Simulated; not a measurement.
# Angle-resolved view of ZrS2 on MoS2, part 3 of 3

Wanted: the spectral function of ZrS2 on MoS2 in each sheet's zone.

DFT, PBE, plane-wave PAW, default files, scalar-relativistic (the session's first sound run).

So far, ionisation potential, upper face (eV): 5.96 in steps 2, 3 and 4.

### Step 5. With LDA

This step: DFT, LDA, plane-wave PAW, default files, scalar-relativistic.

The run is repeated with LDA on the same cell, to see how much the levels hang on the functional.

input.yaml

```yaml
crystal:
  lattice:
    - [6.3036713852, 0.0, 0.0]
    - [-3.1518356926, 5.4591395567, 0.0]
    - [0.0, 0.0, 23.1467899919]
  atoms:
    - { symbol: S, position: [0.3348281007, 0.3345091104, 0.698206254] }
    - { symbol: S, position: [0.6654908896, 0.0003189903, 0.698206254] }
    - { symbol: S, position: [0.9996810097, 0.6651718993, 0.698206254] }
    - { symbol: Zr, position: [0.0, 0.0, 0.6359590583] }
    - { symbol: Zr, position: [0.3333333333, 0.6666666667, 0.6347579937] }
    - { symbol: Zr, position: [0.6666666667, 0.3333333333, 0.6342972492] }
    - { symbol: S, position: [0.3315093399, 0.9996486259, 0.5720086825] }
    - { symbol: S, position: [0.668139286, 0.6684906601, 0.5720086825] }
    - { symbol: S, position: [1.0003513741, 0.331860714, 0.5720086825] }
    - { symbol: S, position: [9.62799e-05, 0.5016032836, 0.4361739386] }
    - { symbol: S, position: [0.0, 0.0, 0.4365086293] }
    - { symbol: S, position: [0.4983967164, 0.4984929963, 0.4361739386] }
    - { symbol: S, position: [0.5015070037, -9.62799e-05, 0.4361739386] }
    - { symbol: Mo, position: [0.1657985861, 0.3331739861, 0.3686215233] }
    - { symbol: Mo, position: [0.1673754, 0.8342014139, 0.3686215233] }
    - { symbol: Mo, position: [0.6666666667, 0.3333333333, 0.3685989944] }
    - { symbol: Mo, position: [0.6668260139, 0.8326246, 0.3686215233] }
    - { symbol: S, position: [4.13334e-05, 0.5006818956, 0.3008502492] }
    - { symbol: S, position: [0.0, 0.0, 0.3008652472] }
    - { symbol: S, position: [0.4993181044, 0.4993594379, 0.3008502492] }
    - { symbol: S, position: [0.5006405621, -4.13334e-05, 0.3008502492] }
kpoints:
  mp_grid: { grid: [6, 6, 1] }
scf:
  occupations: { method: fermi_dirac, width: 0.02 }
  n_extra_bands: 23
hamiltonian:
  xc: lda
  pseudopotentials: { kind: paw }
output:
  forces: true
  write_potential: true
  volumetric_format: []
  eigenstates:
    kpoints:
      - [0.0, 0.0, 0.0]
      - [-0.0625, 0.0, 0.0]
      - [-0.125, 0.0, 0.0]
      - [-0.1875, 0.0, 0.0]
      - [-0.25, 0.0, 0.0]
      - [-0.3125, 0.0, 0.0]
      # [... 29 more points ...]
      - [0.0, -0.125, 0.0]
      - [0.0, -0.0625, 0.0]
    e_range: [-6.0, 4.0]
    unfold:
      supercell_matrix: [[2, 1, 0], [-1, 1, 0], [0, 0, 1]]
      layers: { axis: 3, edges: [0.008433, 0.504262, 0.990623] }
efield:
  axis: 3
  dipole_correction: true
```

Command:

```console
dft run input.yaml --threads 4 --pin off --max-ram 14336MiB --backend cpu --events-out ev --progress --plain --runs-dir out
```

It took 4.1 min on 4 threads of Arm Neoverse V1, shared host; peak memory 3.3 GiB.

Numbers from this step:

```
free energy                                                         : -43802.6461 eV
Fermi energy                                                        : 1.905 eV
gap on the k-mesh                                                   : 0.5776 eV
ionisation potential, upper face                                    : 6.189 eV
upper vacuum level less the lowest empty level (Kohn–Sham affinity) : 5.612 eV
ionisation potential, lower face                                    : 6.09 eV
```

A(k,E), total over k along the path and E. Zero: valence-band maximum.

Values in eV⁻¹, 12 rows by 16 columns, each cell a mean:
```
1.4 1.4 1.5 1.2 1.3 1.6 1.3 1.5 1.8 1.0 0.8 1.7 2.0 1.8 1.4 1.4
5.2 4.4 3.4 3.5 3.0 2.3 2.1 2.2 2.4 3.6 4.2 3.9 3.8 4.1 5.0 5.3
2.8 3.4 3.6 3.4 2.8 2.2 1.9 2.1 2.9 2.9 2.2 2.3 2.4 2.3 2.1 2.7
0.2 0.3 0.7 1.1 1.6 2.2 2.3 2.3 1.5 1.2 0.7 0.4 0.3 0.8 1.0 0.2
0.2 0.1 0.1 0.2 0.2 0.3 0.5 0.4 0.3 0.4 1.0 1.2 1.2 0.6 0.2 0.2
1.1 1.1 1.2 1.3 1.8 2.2 3.6 3.2 1.9 1.4 0.8 0.8 0.9 1.1 1.1 1.1
1.7 1.6 2.2 2.5 3.4 4.6 4.1 4.4 4.0 3.8 4.2 3.5 3.1 2.2 1.7 1.7
4.0 3.7 3.2 3.2 3.0 2.4 1.7 1.7 3.0 2.3 1.9 2.4 2.7 3.6 3.6 4.0
3.0 4.0 4.0 3.6 3.7 2.8 2.7 2.6 2.8 3.4 3.1 3.1 3.3 3.4 4.1 3.0
3.3 2.4 3.3 4.6 3.8 3.5 3.5 3.6 3.7 4.4 4.3 4.3 4.2 3.2 2.3 3.3
1.9 2.6 2.2 1.2 1.4 2.1 2.2 2.2 2.0 1.9 2.7 2.4 1.6 2.3 2.7 2.0
1.6 1.5 2.1 2.4 1.7 0.6 0.4 0.4 0.9 1.7 1.6 2.1 2.9 2.3 1.5 1.6
```
Columns: k along the path (Å⁻¹) from 0 to 2.72; rows upwards: E (eV) from -5.42 to 3.98.

Peaks of A(k,E) at the labelled points: for each region the eleven nearest the zero at most, each over 6 % of that point's highest, and the highest may be left out; weight and spread sum the levels within three half widths or 0.3 eV, so near peaks share levels. Peaks of the spectral function, the first 40 of 93 rows:

| point | weight on | E (eV) | A (1/eV) | weight near the peak | rms spread of levels (eV) |
| --- | --- | --- | --- | --- | --- |
| K | total | -2.62 | 4.98 | 1.823 | 0.067 |
| K | total | -2.52 | 5.413 | 2.823 | 0.165 |
| K | total | -2.24 | 6.646 | 3.004 | 0.168 |
| K | total | -2.04 | 3.84 | 3.366 | 0.2 |
| K | total | -1.8 | 5.9 | 2.729 | 0.188 |
| K | total | -1.52 | 4.331 | 2.231 | 0.141 |
| K | total | -0.94 | 2.218 | 1.566 | 0.129 |
| K | total | -0.7 | 4.692 | 1.502 | 0.109 |
| K | total | 0 | 0.812 | 0.166 | 0 |
| K | total | 1.96 | 4.432 | 1.016 | 0.024 |
| K | total | 2.28 | 5.649 | 1.233 | 0.019 |
| K | top | -4.22 | 0.63 | 0.091 | 0.014 |
| K | top | -3.72 | 8.25 | 2.905 | 0.064 |
| K | top | -2.5 | 3.295 | 1.969 | 0.13 |
| K | top | -2.24 | 5.505 | 2.476 | 0.166 |
| K | top | -2.04 | 2.994 | 2.257 | 0.176 |
| K | top | -1.8 | 2.251 | 0.965 | 0.118 |
| K | top | 1.96 | 4.013 | 0.996 | 0.008 |
| K | top | 2.66 | 5.868 | 1.964 | 0.071 |
| K | bottom | -3.22 | 1.234 | 0.273 | 0.014 |
| K | bottom | -2.64 | 3.88 | 1.129 | 0.056 |
| K | bottom | -2.2 | 1.293 | 0.274 | 0.04 |
| K | bottom | -1.8 | 3.649 | 1.763 | 0.143 |
| K | bottom | -1.52 | 4.037 | 1.76 | 0.142 |
| K | bottom | -0.94 | 2.134 | 1.53 | 0.13 |
| K | bottom | -0.7 | 4.499 | 1.466 | 0.11 |
| K | bottom | 0 | 0.772 | 0.166 | 0 |
| K | bottom | 2.28 | 5.094 | 1.231 | 0.019 |
| K | bottom | 2.78 | 6.338 | 2.653 | 0.129 |
| K | bottom | 3.02 | 4.263 | 2.411 | 0.115 |
| Γ | total | -2.14 | 3.63 | 0.88 | 0.027 |
| Γ | total | -1.8 | 1.994 | 0.543 | 0.131 |
| Γ | total | -1.5 | 1.222 | 0.428 | 0.132 |
| Γ | total | -1.1 | 5.322 | 3.093 | 0.082 |
| Γ | total | -0.94 | 9.93 | 3.868 | 0.141 |
| Γ | total | -0.7 | 4.625 | 2.997 | 0.109 |
| Γ | total | -0.38 | 8.308 | 1.964 | 0 |
| Γ | total | 0 | 3.168 | 0.667 | 0 |
| Γ | total | 1.18 | 7.958 | 1.996 | 0 |
| Γ | total | 2.12 | 4.469 | 1.54 | 0.076 |

The planar mean, electrostatic potential oscillates, so the rows of the table below give means over windows of 1 Å about each position, cut where the curve ends. Its maxima inside the range that stand out by 2 % of the span (Å: eV): 7.7: -6.08, 9.4: -6.12, 11.7: 5.53. Its minima: 7.1: -7.99, 8.5: -18.7, 10.0: -8.00, 14.8: -13.6.

From the valence-band maximum. The planar mean, electrostatic potential by z; means over each step:

z (Å), planar mean, electrostatic potential (eV) and a bar from the least value:
```
        0        6.1 ##############################
        1        6.1 ##############################
        2        6.1 ##############################
        3        6.1 ##############################
        4        6.1 ##############################
        5        5.9 ##############################
        6        2.4 ########################
        7       -7.1 #########
        8      -11.5 #
        9      -12.3 
       10       -7.2 ########
       11        1.8 #######################
       12        4.7 ############################
       13       -3.1 ###############
       14       -7.8 #######
       15      -10.7 ###
       16       -5.1 ############
       17        2.4 ########################
       18        6.0 ##############################
       19        6.2 ##############################
       20        6.2 ##############################
       21        6.2 ##############################
       22        6.2 ##############################
       23        6.2 ##############################
```

Levels are drawn here with a half width of 0.08 eV, so heights of A(k,E) don't compare between steps with other widths.

Side by side:

| quantity | this run | base run | difference |
| --- | --- | --- | --- |
| ionisation potential, upper face (eV) | 6.1895 | 5.9578 | 0.232 |
| upper vacuum level less the lowest empty level (Kohn–Sham affinity) (eV) | 5.6119 | 5.3373 | 0.275 |
| gap on the k-mesh (eV) | 0.57763 | 0.62053 | -0.0429 |

One result that differs is the gap on the k-mesh, 0.578 eV against 0.621 eV.

### Step 6. Results

```json
{"least gap of the main run, on its meshes and path": "0.62 eV", "ionisation potential, upper and lower face": "5.96 and 5.86 eV", "strongest listed peak within 13 eV of the zero, at 1486.7 eV": "12.0 eV binding, mostly S 3s", "strongest listed peak within 13 eV of the zero, at 21.2 eV": "2.8 eV binding, led by S 3p", "Mo 4d centre of the filled part": "-3.50 eV (5.2 states an atom)"}
```

**Reading.** ZrS2 on MoS2 has a gap of 0.62 eV. At 21.2 eV the valence spectrum has its highest listed peaks within 10.5 eV at 0.9 eV (S 3p), 1.6 eV (S 3p), 2.8 eV (mixed, S 3p leading) and 5.1 eV (mixed, S 3p leading). At 1486.7 eV the valence spectrum has its highest listed peaks within 13 eV at 0.8 eV (Mo 4d), 1.8 eV (mixed, S 3p leading), 2.8 eV (mixed, S 3p leading), 5.2 eV (Mo 4d) and 12.0 eV (S 3s), and the deeper Zr 4p line at 27.3 eV is higher still (without the spin–orbit splitting that a measurement shows). The shell named is the one with most of the intensity, cross sections included, not always the one with most states there. In the main run, from 1486.7 eV towards hard X-rays the S 3s share grows by 16 points, as its cross section falls more slowly with photon energy than those of the shells it gains on. With unfolded onto the lower sheet's zone, the ionisation potential stays within 0.02 eV. With LDA, the ionisation potential moves from 5.96 to 6.19 eV. Semilocal Kohn–Sham gaps are too small. Each sheet is strained by 0.26 % to share the cell, which shifts its band edges from those of the free sheet. Unfolded onto one sheet's zone, the other sheet's bands appear as copies of varying weight, since they don't share its period.

[Logs are printed without paths, hosts, clocks, repeated set-up lines and the standing remarks that a program may print on its own settings, such as how far it seeks lower states.]

[Hosts, paths, dates, database ids (printed as entryN), source tags and the programs' standing remarks are cut or masked in the printed files.]

[Maps of the electrostatic potential energy from the program leave out the sawtooth potential of an applied field or a dipole correction, so their vacuum need not be flat; work functions include it.]
